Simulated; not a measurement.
**The stack of blue phosphorene under 1T-ZrO2, shifted by a third of the diagonal between two gates**

How do the bands of the stack of blue phosphorene under 1T-ZrO2, shifted by a third of the diagonal follow a displacement field between two gates?

Program: an electronic-structure code. Level of theory: plane-wave DFT, LDA, built-in PAW, in the first sound run; inputs show where later runs differ. Results are calculated unless marked as measured.

## (1) The structure

The cell holds 5 atoms: 2 P, 2 O and 1 Zr. Cell: a = 3.275 Å, b = 3.275 Å, c = 44.556 Å, α = 90.0°, β = 90.0°, γ = 120.0°. Regions: layer 1: blue phosphorene, 2 atoms (2 P); layer 2: 1T-ZrO2, 3 atoms (2 O and 1 Zr). Vacuum lies along c.

Coordinates:

```cif
data_structure
_symmetry_space_group_name_H-M 'P 1'
_symmetry_Int_Tables_number 1
_cell_length_a 3.2750
_cell_length_b 3.2750
_cell_length_c 44.5564
_cell_angle_alpha 90.000
_cell_angle_beta 90.000
_cell_angle_gamma 120.000
_cell_volume 413.87
loop_
_atom_site_label
_atom_site_type_symbol
_atom_site_fract_x
_atom_site_fract_y
_atom_site_fract_z
_atom_site_occupancy
P1 P 0.66667 0.33333 0.42418 1
P2 P 0.33333 0.66667 0.45201 1
O3 O 0.00000 0.00000 0.52046 1
Zr4 Zr 0.33333 0.66667 0.54814 1
O5 O 0.66667 0.33333 0.57582 1
```

## (2) Relaxing the slab

The starting cell is a guess, so the in-plane lattice and the atoms are relaxed first, with the slab cut off from its images along the normal.

Contents of input.yaml:

```yaml
crystal:
  lattice:
    - [3.275, 0.0, 0.0]
    - [-1.6375, 2.8362331974, 0.0]
    - [0.0, 0.0, 44.5563535856]
  atoms:
    - { symbol: P, position: [0.6666666667, 0.3333333333, 0.4241819287] }
    - { symbol: P, position: [0.3333333333, 0.6666666667, 0.4520118542] }
    - { symbol: O, position: [0.0, 0.0, 0.5204644935] }
    - { symbol: Zr, position: [0.3333333333, 0.6666666667, 0.5481412824] }
    - { symbol: O, position: [0.6666666667, 0.3333333333, 0.5758180713] }
  periodic: [true, true, false]
kpoints:
  mp_grid: { grid: [12, 12, 1] }
hamiltonian:
  xc: lda
scf:
  occupations: { method: fermi_dirac, width: 0.05 }
  convergence: { dr2_threshold: 1.0e-09 }
relax:
  f_tol: 0.004
  max_steps: 90
  cell: {}
output:
  write_potential: true
  write_density: true
  volumetric_format: npy
```

The run is started by

```console
dft run input.yaml --threads 4 --pin off --max-ram 6144MiB --backend cpu --events-out ev --progress --plain --runs-dir out
```

Numbers of over 12 decimals in the logs are rounded to 6 here.

The log of the run:

```text
Warning: relax.cell: scf.convergence.dr2_threshold = 1e-9 eV is looser than the 1.78078288134e-10 eV advised for a relaxation that steers and ends on the stress (1e-10 eV for each atom of the cell: 5, times the square of relax.cell.stress_2d_tol = 0.05 N/m over 16.8 Å (the atoms' height at the walk's start and 5 Å past either face), 2.984e-2 GPa, over a crystal's default 0.05). What an SCF threshold leaves in a stress goes as its square root, and in the free energy as the threshold itself, and one threshold admits the most on a small cell: [figures from the program's tests cut] Set scf.convergence.dr2_threshold to 1.78078288134e-10 eV or tighter. [rest of the remark cut]
Engine: dft, aarch64-unknown-linux-gnu
Pseudopotentials: kind: paw
Pseudopotential: P, paw, valence charge 5, recommended cutoff 420 eV (normal), P.paw
Pseudopotential: O, paw, valence charge 6, recommended cutoff 420 eV (normal), O.paw
Pseudopotential: Zr, paw, valence charge 12, recommended cutoff 420 eV (normal), Zr.paw
Functional definition: SPW92
  exchange = slater_x
  correlation = pw_c
Crystal: 5 atoms, lattice volume = 413.869 Å³
Basis set: ecut = 420 eV, 8225 PW (Γ)
Bands: 22, of which v1, the nominal top of the filled ones, is band 17 counted from 1 (16 counted from 0)
Symmetry: 6 space group operations
Space group: P3m1 (ITA 156), of the structure as read, at distance tolerance 7.5e-5 Å
k-points: 19 of 144 (time reversal used)
Non-local potential: P, projectors of the file, l = 0: 2, l = 1: 2, l = 2: 2
Non-local potential: O, projectors of the file, l = 0: 2, l = 1: 2, l = 2: 1
Non-local potential: Zr, projectors of the file, l = 0: 3, l = 1: 2, l = 2: 2, l = 3: 2
PAW form: soft (Blöchl's): semilocal exchange-correlation on the pseudo side does not see the compensation charge
PAW frozen core: P, regenerated for the run's functional, and the local potential with it (the file was generated under x = pbe(κ = 0.804, μ = 0.219515), c = pbe(β = 0.066725))
PAW frozen core: O, regenerated for the run's functional, and the local potential with it (the file was generated under x = pbe(κ = 0.804, μ = 0.219515), c = pbe(β = 0.066725))
PAW frozen core: Zr, regenerated for the run's functional, and the local potential with it (the file was generated under x = pbe(κ = 0.804, μ = 0.219515), c = pbe(β = 0.066725))
PAW one-centre angular grid: P, 110 points (default); XC on 64 Gauss nodes
PAW one-centre angular grid: O, 110 points (default); XC on 64 Gauss nodes
PAW one-centre angular grid: Zr, 590 points (default); XC on 64 Gauss nodes
Initial density: superposition of atomic densities (neutral atoms: chi_scale 0, normalization atom), corrected by the library's trained network
Initial wavefunctions: pseudopotential atomic-orbital guess
Functional: x = slater, c = lda
SCF iter   1: F=—  HF=-6643.092178 eV  |F-HF|=—  |Δ(HF+E_count)|=         —  Δρ=7.31e-3  dr2=5.39e-1  ethr=1.77e-3  ⟨swp⟩=13.4  Hψ=3694  notcnv=0
preconditioner: auto → Resta (q_TF=auto, 1.799 Å⁻¹)  ε∞=2.1  [insulator: Δε(μ)=1.625 eV  Ē_g=9.020 eV  σ=0.050 eV  W_gap=1.00  n_scr=24 (ndim 8)  ℏωp=9.3 eV  f_vac=0.766  D(μ)=0.00/eV (n_scr^D=0)  ε∞_Penn≈2.1  vacuum switching on, ρ_ref=5.9e-3 e/Å³]
SCF iter   2: F=—  HF=-6643.033410 eV  |F-HF|=—  |Δ(HF+E_count)|=   5.88e-2  Δρ=7.52e-3  dr2=4.01e-1  ethr=1.59e-3  ⟨swp⟩=3.7  Hψ=921  notcnv=0  defer=13
SCF iter   3: F=—  HF=-6642.971164 eV  |F-HF|=—  |Δ(HF+E_count)|=   6.22e-2  Δρ=1.62e-3  dr2=3.74e-2  ethr=1.18e-3  ⟨swp⟩=3.5  Hψ=984  notcnv=0  defer=2
SCF iter   4: F=—  HF=-6642.966512 eV  |F-HF|=—  |Δ(HF+E_count)|=   4.65e-3  Δρ=2.00e-3  dr2=3.23e-2  ethr=1.10e-4  ⟨swp⟩=4.8  Hψ=1107  notcnv=0  defer=2
SCF iter   5: F=—  HF=-6642.961922 eV  |F-HF|=—  |Δ(HF+E_count)|=   4.59e-3  Δρ=4.65e-4  dr2=1.43e-3  ethr=9.51e-5  ⟨swp⟩=2.2  Hψ=668  notcnv=0  defer=1
SCF iter   6: F=—  HF=-6642.962385 eV  |F-HF|=—  |Δ(HF+E_count)|=   4.63e-4  Δρ=6.04e-4  dr2=2.66e-3  ethr=4.21e-6  ⟨swp⟩=3.2  Hψ=894  notcnv=0  defer=1
SCF iter   7: F=—  HF=-6642.962026 eV  |F-HF|=—  |Δ(HF+E_count)|=   3.58e-4  Δρ=3.01e-4  dr2=3.34e-4  ethr=4.21e-6  ⟨swp⟩=2.5  Hψ=623  notcnv=0  defer=1
SCF iter   8: F=—  HF=-6642.961985 eV  |F-HF|=—  |Δ(HF+E_count)|=   4.11e-5  Δρ=3.87e-5  dr2=9.04e-6  ethr=9.82e-7  ⟨swp⟩=2.9  Hψ=767  notcnv=0  defer=1
SCF iter   9: F=—  HF=-6642.961989 eV  |F-HF|=—  |Δ(HF+E_count)|=   3.57e-6  Δρ=1.93e-5  dr2=3.75e-6  ethr=2.66e-8  ⟨swp⟩=3.7  Hψ=901  notcnv=0  defer=1
SCF iter  10: F=—  HF=-6642.961984 eV  |F-HF|=—  |Δ(HF+E_count)|=   5.02e-6  Δρ=2.86e-6  dr2=4.93e-8  ethr=1.10e-8  ⟨swp⟩=2.9  Hψ=716  notcnv=0  defer=1
SCF iter  11: F=—  HF=-6642.961848 eV  |F-HF|=—  |Δ(HF+E_count)|=   1.36e-4  Δρ=1.24e-6  dr2=4.41e-9  ethr=1.45e-10  ⟨swp⟩=3.7  Hψ=1033  notcnv=0  defer=1
SCF iter  12: F=—  HF=-6642.961848 eV  |F-HF|=—  |Δ(HF+E_count)|=   1.11e-9  Δρ=7.05e-7  dr2=2.85e-9  ethr=2.94e-12  ⟨swp⟩=12.7  Hψ=3573  notcnv=0
SCF iter  13: F=-6642.961848 eV  HF=-6642.961848 eV  |F-HF|=4.78e-10  |Δ(HF+E_count)|=  2.46e-10  Δρ=2.79e-7  dr2=5.69e-10  ethr=2.94e-12  ⟨swp⟩=8.9  Hψ=3159  notcnv=0
SCF 1 converged in 13 iterations: F = -6642.961848 eV  dr2 = 5.69e-10
  greatest PAW one-centre occupation: 0.997 electrons in one spin orbital (limit 2), on the Zr atom at site 3 (counted from 0), in its partial waves of l = 0
relax step   1: F+E_penalty+E_count = -6642.96184751 eV  Δ(F+E_penalty+E_count) = +0.000e0 eV  max|allowed force component| = 4.274e0 eV/Å  Δτ_max = 0.0000 Å  P = -12.367 N/m  Ω = 413.869 Å³  fix = [c, alpha, beta]  reactions: c +0.000 N/m  (13 SCF iters, accepted)
Crystal: 5 atoms, lattice volume = 410.291 Å³
Basis set: ecut = 420 eV, 8177 PW (Γ)
Initial density: handed on by an earlier stage of this run
Initial wavefunctions: those handed on with the density
iter 1 solved again at ethr=1.33e-3 eV; its pass at ethr=3.10e-3 eV (dr2=4.51e-1 eV) is discarded
SCF iter   1: F=—  HF=-6644.374701 eV  |F-HF|=—  |Δ(HF+E_count)|=         —  Δρ=9.45e-3  dr2=4.60e-1  ethr=1.33e-3  ⟨swp⟩=1.9  Hψ=4015  notcnv=0
preconditioner: auto → Resta (q_TF=auto, 1.801 Å⁻¹)  ε∞=1.9  [insulator: Δε(μ)=1.143 eV  Ē_g=9.691 eV  σ=0.050 eV  W_gap=1.00  n_scr=24 (ndim 8)  ℏωp=9.3 eV  f_vac=0.767  D(μ)=0.00/eV (n_scr^D=0)  ε∞_Penn≈1.9  vacuum switching on, ρ_ref=6.8e-3 e/Å³]
SCF iter   2: F=—  HF=-6644.209342 eV  |F-HF|=—  |Δ(HF+E_count)|=   1.65e-1  Δρ=3.14e-3  dr2=6.44e-2  ethr=1.33e-3  ⟨swp⟩=2.8  Hψ=924  notcnv=0
SCF iter   3: F=—  HF=-6644.197646 eV  |F-HF|=—  |Δ(HF+E_count)|=   1.17e-2  Δρ=2.92e-3  dr2=3.38e-2  ethr=1.89e-4  ⟨swp⟩=3.6  Hψ=1133  notcnv=0  defer=1
[...]
SCF iter  11: F=-6644.380462 eV  HF=-6644.380462 eV  |F-HF|=2.27e-10  |Δ(HF+E_count)|=  2.16e-10  Δρ=3.60e-7  dr2=3.99e-10  ethr=2.94e-12  ⟨swp⟩=13.3  Hψ=3742  notcnv=0
SCF 3 converged in 11 iterations: F = -6644.380462 eV  dr2 = 3.99e-10
relax step   3: F+E_penalty+E_count = -6644.38046249 eV  Δ(F+E_penalty+E_count) = -1.904e-1 eV  max|allowed force component| = 7.270e-1 eV/Å  Δτ_max = 0.1910 Å  P = +4.128 N/m  Ω = 396.329 Å³  energy of the carried Pulay correction = +9.397e-3 eV  fix = [c, alpha, beta]  reactions: c +0.000 N/m  (11 SCF iters, accepted)
[...]
relax step   4: F+E_penalty+E_count = -6644.42785309 eV  Δ(F+E_penalty+E_count) = -4.739e-2 eV  max|allowed force component| = 7.723e-2 eV/Å  Δτ_max = 0.1947 Å  P = -0.174 N/m  Ω = 403.602 Å³  energy of the carried Pulay correction = +5.452e-3 eV  fix = [c, alpha, beta]  reactions: c -0.000 N/m  (12 SCF iters, accepted)
[...]
relax step   5: F+E_penalty+E_count = -6644.42810139 eV  Δ(F+E_penalty+E_count) = -2.483e-4 eV  max|allowed force component| = 8.378e-2 eV/Å  Δτ_max = 0.1191 Å  P = +0.430 N/m  Ω = 403.517 Å³  energy of the carried Pulay correction = +5.497e-3 eV  fix = [c, alpha, beta]  reactions: c +0.000 N/m  (11 SCF iters, accepted)
[...]
relax step   6: F+E_penalty+E_count = -6644.42930192 eV  Δ(F+E_penalty+E_count) = -1.201e-3 eV  max|allowed force component| = 1.940e-2 eV/Å  Δτ_max = 0.0554 Å  P = +0.029 N/m  Ω = 404.231 Å³  energy of the carried Pulay correction = +5.113e-3 eV  fix = [c, alpha, beta]  reactions: c +0.000 N/m  (11 SCF iters, accepted)
[...]
relax step   7: F+E_penalty+E_count = -6644.42930105 eV  Δ(F+E_penalty+E_count) = +8.706e-7 eV  max|allowed force component| = 2.694e-3 eV/Å  Δτ_max = 0.0047 Å  P = +0.009 N/m  Ω = 404.270 Å³  energy of the carried Pulay correction = +5.092e-3 eV  fix = [c, alpha, beta]  reactions: c +0.000 N/m  (9 SCF iters, accepted)
[...]
relax step   8: F+E_penalty+E_count = -6644.42495461 eV  Δ(F+E_penalty+E_count) = +4.346e-3 eV  max|allowed force component| = 2.857e-3 eV/Å  Δτ_max = 0.0000 Å  P = -0.085 N/m  Ω = 404.270 Å³  fix = [c, alpha, beta]  reactions: c -0.000 N/m  stress off target by 8.50e-2 N/m on what of the cell is left free  SCF on the basis re-selected at this cell (its energy is not comparable with the rows above)  (7 SCF iters)
[...]
relax step   9: F+E_penalty+E_count = -6644.42508770 eV  Δ(F+E_penalty+E_count) = -1.331e-4 eV  max|allowed force component| = 1.162e-3 eV/Å  Δτ_max = 0.0017 Å  P = -0.011 N/m  Ω = 404.051 Å³  energy of the carried Pulay correction = +1.173e-4 eV  fix = [c, alpha, beta]  reactions: c -0.000 N/m  (7 SCF iters, accepted)
iter 1 solved again at ethr=1.68e-7 eV; its pass at ethr=3.10e-3 eV (dr2=5.71e-5 eV) is discarded
SCF iter   1: F=—  HF=-6644.425084 eV  |F-HF|=—  |Δ(HF+E_count)|=         —  Δρ=2.32e-6  dr2=4.49e-9  ethr=1.68e-7  ⟨swp⟩=6.5  Hψ=5946  notcnv=0
eigensolver tolerance schedule: the retry pair's looser diagonalisation over-reported the residual by 12737.26 of it (diagonalisation noise at 2.23 of the residual, at the tolerance the schedule requests for it); recorded, not acted on — ethr = c·dr2/N_el stays at c = 1.0e-1
preconditioner: auto → Resta (q_TF=auto, 1.806 Å⁻¹)  ε∞=1.9  [insulator: Δε(μ)=1.831 eV  Ē_g=9.977 eV  σ=0.050 eV  W_gap=1.00  n_scr=24 (ndim 8)  ℏωp=9.4 eV  f_vac=0.783  D(μ)=0.00/eV (n_scr^D=0)  ε∞_Penn≈1.9  vacuum switching on, ρ_ref=7.2e-3 e/Å³]
SCF iter   2: F=—  HF=-6644.424949 eV  |F-HF|=—  |Δ(HF+E_count)|=   1.35e-4  Δρ=1.11e-6  dr2=2.65e-9  ethr=1.32e-11  ⟨swp⟩=6.4  Hψ=1775  notcnv=0
SCF iter   3: F=-6644.424949 eV  HF=-6644.424949 eV  |F-HF|=2.23e-10  |Δ(HF+E_count)|=  2.11e-10  Δρ=6.17e-7  dr2=4.69e-10  ethr=2.94e-12  ⟨swp⟩=15.8  Hψ=4247  notcnv=0
SCF 10 converged in 3 iterations: F = -6644.424949 eV  dr2 = 4.69e-10
relax step  10: F+E_penalty+E_count = -6644.42494858 eV  Δ(F+E_penalty+E_count) = +1.391e-4 eV  max|allowed force component| = 1.202e-3 eV/Å  Δτ_max = 0.0000 Å  P = -0.013 N/m  Ω = 404.051 Å³  fix = [c, alpha, beta]  reactions: c -0.000 N/m  stress off target by 1.27e-2 N/m on what of the cell is left free  SCF on the basis re-selected at this cell (its energy is not comparable with the rows above)  (3 SCF iters)
basis re-selected at this cell: Δ(F+E_penalty+E_count) = +1.391e-4 eV, ΔP = -0.001 N/m vs the last step (what re-selecting the basis moved, of the pressure what is left beyond the Pulay correction that the steps carried, after the strain that the cell walked since its last selection, with what the two solves' SCF thresholds leave and, on support functions, any second-order correction that the steps lacked; it is no m [...]
WARN: The output density's exchange-correlation potential varies sharply where the density is thin. Do not read a vacuum level from v_tot or v_xc, or from such a field of the output density. On a cell that repeats whose density bears no net charge and no dipole along the vacuum's axis use v_es (v_loc + v_h of the components); under efield.dipole_correction with no amplitude use v_es + v_field, which holds any externa [...]
SCF converged after 3 iterations
Free energy (F): -6644.424949 eV
Harris-Foulkes:  -6644.424949 eV  (|F-HF|=2.23e-10)
Internal energy: -6644.424949 eV  (E = F + TS)
E sigma→0 (E₀):  -6644.424949 eV
Fermi energy:    -5.387985 eV
--- Per-component energies (eV) ---
  E_band       = -639.836106
  E_kinetic    = 826.800620
  E_local      = -102847.931025  (includes V_loc(G=0)·N_el)
  E_nonlocal   = 250.226383
  E_hartree    = 50901.743978
  E_xc         = -429.089091
  E_vxc        = -500.448686  (∫ρ·V_xc dr)
  E_paw        = -4222.275895  (= ΣΔE_a)
  E_vpaw       = -171.975881  (= ΣTr[D̂ρ^β])
  E_aug_tail   = 0.005093  (compensation charges beyond the density's cutoff)
  E_ewald      = 48875.296042
  E_core_change = 0.798947  (= ΣΔE_core)
  E_smearing   = -0.000000  (= −TS)
  E_closure    = -0.000000  (closes the sum)
  Σ components = -6644.424949   (vs F -6644.424949, Δ=0.00e0)
--- Forces (eV/Å), atoms counted from 1 ---
  atom   1  P      0.00000000     0.00000000     0.00007689
  atom   2  P      0.00000000    -0.00000000     0.00012596
  atom   3  O      0.00000000     0.00000000    -0.00111325
  atom   4  Zr     0.00000000    -0.00000000     0.00036039
  atom   5  O      0.00000000    -0.00000000     0.00099582
  max |Σ_I F_I| component: 4.46e-4 eV/Å
--- 2D stress c σ (N/m, compression-positive) ---
       -0.012703      -0.000000      -0.000000
       -0.000000      -0.012703      -0.000000
       -0.000000      -0.000000      -0.000000
  P = ½ c Tr σ = -0.0127 N/m
--- Band table (eV; the first three rows and the last of 19) ---
  k-point 0: bands = [... 13 lower, -8.3624, -6.5909, -6.4682, -6.4682, -3.5556, -3.5556, -2.4287, -2.4148, ... 1 higher]
  k-point 1: bands = [... 13 lower, -8.4630, -7.3824, -6.7299, -6.5313, -3.5090, -3.3911, -2.7344, -2.0840, ... 1 higher]
  k-point 2: bands = [... 13 lower, -8.6953, -8.5458, -7.2901, -6.4065, -3.4460, -3.4129, -2.9812, -2.0354, ... 1 higher]
  k-point 18: bands = [... 13 lower, -9.2439, -8.7885, -8.1175, -8.0346, -4.2894, -3.6810, -2.2116, -2.1565, ... 1 higher]
  the weakly bound empty levels are not read free of the cell's end (no_gap_told)
--- Relaxed structure (8 steps of the walk, 8 accepted, 2 SCFs on fresh bases) ---
  F+E_penalty+E_count = -6644.42494858 eV   max|allowed force component| = 1.202e-3 eV/Å   (the final SCF, on the basis selected at the relaxed cell)
  cell:  # Å, volume = 404.0512 Å³
    - [3.235922, -2.8923290643997852e-18, 0]
    - [-1.617961, 2.802391, 0]
    - [0, 0, 44.5563535856]
  atoms:
    - { symbol: P, position: [0.666667, 0.333333, 0.432281] }
    - { symbol: P, position: [0.333333, 0.666667, 0.459956] }
    - { symbol: O, position: [0, 0, 0.521694] }
    - { symbol: Zr, position: [0.333333, 0.666667, 0.542742] }
    - { symbol: O, position: [0.666667, 0.333333, 0.563945] }
```

It took 54 s on 4 threads of Arm Neoverse V1, shared host; peak memory 0.68 GiB; 3.5 min of CPU time.

Step by step:

```csv
step,energy less that of the first step (eV),largest force component (eV/Å),volume (Å³)
1,0.0000,4.2738,413.87
2,-1.2282,1.7490,410.29
3,-1.4186,0.7270,396.33
4,-1.4660,0.0772,403.60
5,-1.4663,0.0838,403.52
6,-1.4675,0.0194,404.23
7,-1.4675,0.0027,404.27
8*,-1.4631,0.0029,404.27
9,-1.4632,0.0012,404.05
10*,-1.4631,0.0012,404.05
```

Relaxation steps marked * repeat the geometry before them on a plane-wave basis chosen anew for their cell, so energy and pressure can jump there.

The run keeps the 6 symmetry operations that it works with, so distortions that break them were not tested.

| cell as run | before | after | change |
| --- | --- | --- | --- |
| a (Å) | 3.275 | 3.236 | -1.2 % |
| b (Å) | 3.275 | 3.236 | -1.2 % |

The atoms that moved most (Å, along periodic axes as changes of fractional coordinates times the final cell, across vacuum about the mean position):

| atom | dx | dy | dz | length |
| --- | --- | --- | --- | --- |
| O5 | 0.000 | 0.000 | -0.529 | 0.529 |
| P1 | 0.000 | 0.000 | 0.361 | 0.361 |
| P2 | 0.000 | 0.000 | 0.354 | 0.354 |
| Zr4 | 0.000 | 0.000 | -0.241 | 0.241 |
| O3 | 0.000 | 0.000 | 0.055 | 0.055 |

Final coordinates:

```xyz
5
Lattice="3.2359 0.0000 0.0000 -1.6180 2.8024 0.0000 0.0000 0.0000 44.5564" Properties=species:S:1:pos:R:3
P     1.6180    0.9341   19.2609
P     0.0000    1.8683   20.4940
O     0.0000    0.0000   23.2448
Zr    0.0000    1.8683   24.1826
O     1.6180    0.9341   25.1273
```

The lattice constant a goes from 3.275 to 3.236 Å.

[end of part 1 of 3]

[Logs are printed without paths, hosts, clocks, repeated set-up lines and the standing remarks that a program may print on its own settings, such as how far it seeks lower states.]

[Hosts, paths, dates, database ids (printed as entryN), source tags and the programs' standing remarks are cut or masked in the printed files.]

[Maps of the electrostatic potential energy from the program leave out the sawtooth potential of an applied field or a dipole correction, so their vacuum need not be flat; planar profiles and work functions include it.]
